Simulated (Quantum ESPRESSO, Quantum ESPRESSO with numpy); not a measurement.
# Mg3ZnO4 (ordered alloy, x = 0.25, cubic ordering, run in its primitive cell, cell built by hand): Seebeck coefficient, 300 K against p-type doping, fitted and tested on a withheld row

The structure was built from a prototype and need not be the compound's stable phase.

System: Mg3ZnO4 (ordered alloy, x = 0.25, cubic ordering, run in its primitive cell, cell built by hand), 1 Zn, 3 Mg and 4 O in the cell, space group Pm-3m. Cell as run: a = 4.230, b = 4.230, c = 4.230 Å, angles 90.0, 90.0, 90.0°, 8 atoms.

Method: DFT PBEsol, scalar-relativistic, plane waves, GBRV ultrasoft pseudopotentials (Quantum ESPRESSO 7.5). Settings shared by all rows: cutoff 45 Ry. Semilocal functionals usually give gaps that are too small, and light masses that are too light along with them.

Mean of the diagonal.

Computed values, one withheld:

| p-type doping (cm⁻³) | Seebeck coefficient, 300 K (μV/K) |
| --- | --- |
| 1.000e17 | 885.9 |
| 1.000e18 | 687.4 |
| 3.000e18 | ? |
| 1.000e19 | 489.0 |
| 3.000e19 | 394.3 |
| 1.000e20 | 290.5 |
| 3.000e20 | 196.2 |
| 1.000e21 | 98.2 |

Choose a law, fit it, and give the withheld Seebeck coefficient, 300 K (p-type doping = 3.000e18 cm⁻³).

**Law.** For a non-degenerate semiconductor the Seebeck coefficient moves by (k/e) ln 10 = 198 μV/K for each decade of carriers, a straight line in log10 n. Only rows with |S| over 200 μV/K (a picked bound, near the onset of degeneracy) and past any maximum of |S| are used. In symbols, S = c0 + c1 log10 n, with Seebeck coefficient, 300 K in μV/K.

**Fit.** Least squares on 5 rows: the means are 18.6954 for log10 n and 549.42 for the value; the sums about the means are Sxx = 5.76362 and Sxy = -1143.85. So c1 = Sxy/Sxx = -198.461 and c0 = 549.42 − c1 × 18.6954 = 4259.72.

| p-type doping (cm⁻³) | log10 n | computed | fit | computed − fit |
| --- | --- | --- | --- | --- |
| 1.000e17 | 17 | 885.9 | 885.88 | 0.02 |
| 1.000e18 | 18 | 687.4 | 687.42 | -0.02 |
| 1.000e19 | 19 | 489.0 | 488.96 | 0.04 |
| 3.000e19 | 19.477 | 394.3 | 394.30 | 0.00 |
| 1.000e20 | 20 | 290.5 | 290.50 | 0.00 |

The slope is -198 μV/K a decade, 100 % of the non-degenerate 198.

**Prediction.** At p-type doping = 3.000e18 cm⁻³, log10 n = 18.477, so the law predicts 592.76 μV/K. The computed value is 592.8 μV/K, within one unit of its last digit of the prediction. The row lies between fitted rows, so this is an interpolation. The miss is of the size of the rounding of the printed values.

Wall times in the study that this comes from, which may hold more runs than are used here (Quantum ESPRESSO's pw.x, PBEsol, Mg3ZnO4, 8 atoms, cutoff 45 Ry), all on 8 MPI ranks of Arm Neoverse N1, shared host:

| run | k-mesh | dense mesh | runs | wall time |
| --- | --- | --- | --- | --- |
| SCF | 4×4×4 | – | 1 | 11 s |
| cell relaxation | 6×6×6 | – | 1 | 50 s |
| SCF | 6×6×6 | – | 1 | 19 s |
| states at fixed density | 12×12×12 | 12×12×12 | 1 | 24 s |
| bands at fixed density | – | – | 2 | 16 to 27 s each |

Each time is that of one step. Some steps read the files of earlier runs, which need not all be listed here.

[Hosts, paths, dates, database ids (printed as entryN), source tags and the programs' standing remarks are cut or masked in the printed files.]
